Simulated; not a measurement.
Computed results, one entry a study.

```json
{"subject": "1T-MgF2 monolayer in a perpendicular field", "lattice_ang": [[3.0949, 0.0, -0.0], [-1.5475, 2.6803, 0.0], [0.0, 0.0, 19.8928]], "atoms": [["F", 0.6667, 0.3333, 0.4524], ["Mg", 1.0, 1.0, 0.5], ["F", 0.3333, 0.6667, 0.5476]], "method": "plane-wave DFT, PBE-D3(BJ), built-in PAW (and 9 further levels or steps)", "program": "unnamed code", "settings_of_one_run": "cutoff 420 eV, 18×18×1 k-mesh, smearing width 0.02585 eV, 1 layers, stack 1T-MgF2 monolayer, PAW set soft 2", "cost": "17 runs, 5.1 min in all on 2 threads of AMD EPYC 7B13 (Zen 3), shared host (the runs of this entry)", "notes": "The program’s warnings: xc potential rough in thin density. Across the functionals the thickness runs from 1.94 to 2.07 Å; those runs use a coarser k-mesh, so they are to be compared with each other. Semilocal functionals give gaps that are too small, and excitons are not included.", "results": {"gap_without_field": "7.50 eV", "ionisation_energy_upper_face": "9.78 eV", "electron_affinity_upper_face": "2.28 eV", "equivalent_conductor_thickness_atoms_held": "2.06 Å", "equivalent_conductor_thickness_lda": "2.07 Å", "equivalent_conductor_thickness_pbe": "2.06 Å", "equivalent_conductor_thickness_r2scan": "1.98 Å", "equivalent_conductor_thickness_hse06": "1.94 Å"}}
```

[Logs are printed without paths, hosts, clocks, repeated set-up lines and the standing remarks that a program may print on its own settings, such as how far it seeks lower states.]

[Hosts, paths, dates, database ids (printed as entryN), source tags and the programs' standing remarks are cut or masked in the printed files.]

[Maps of the electrostatic potential energy from the program leave out the sawtooth potential of an applied field or a dipole correction, so their vacuum need not be flat; planar profiles and work functions include it.]
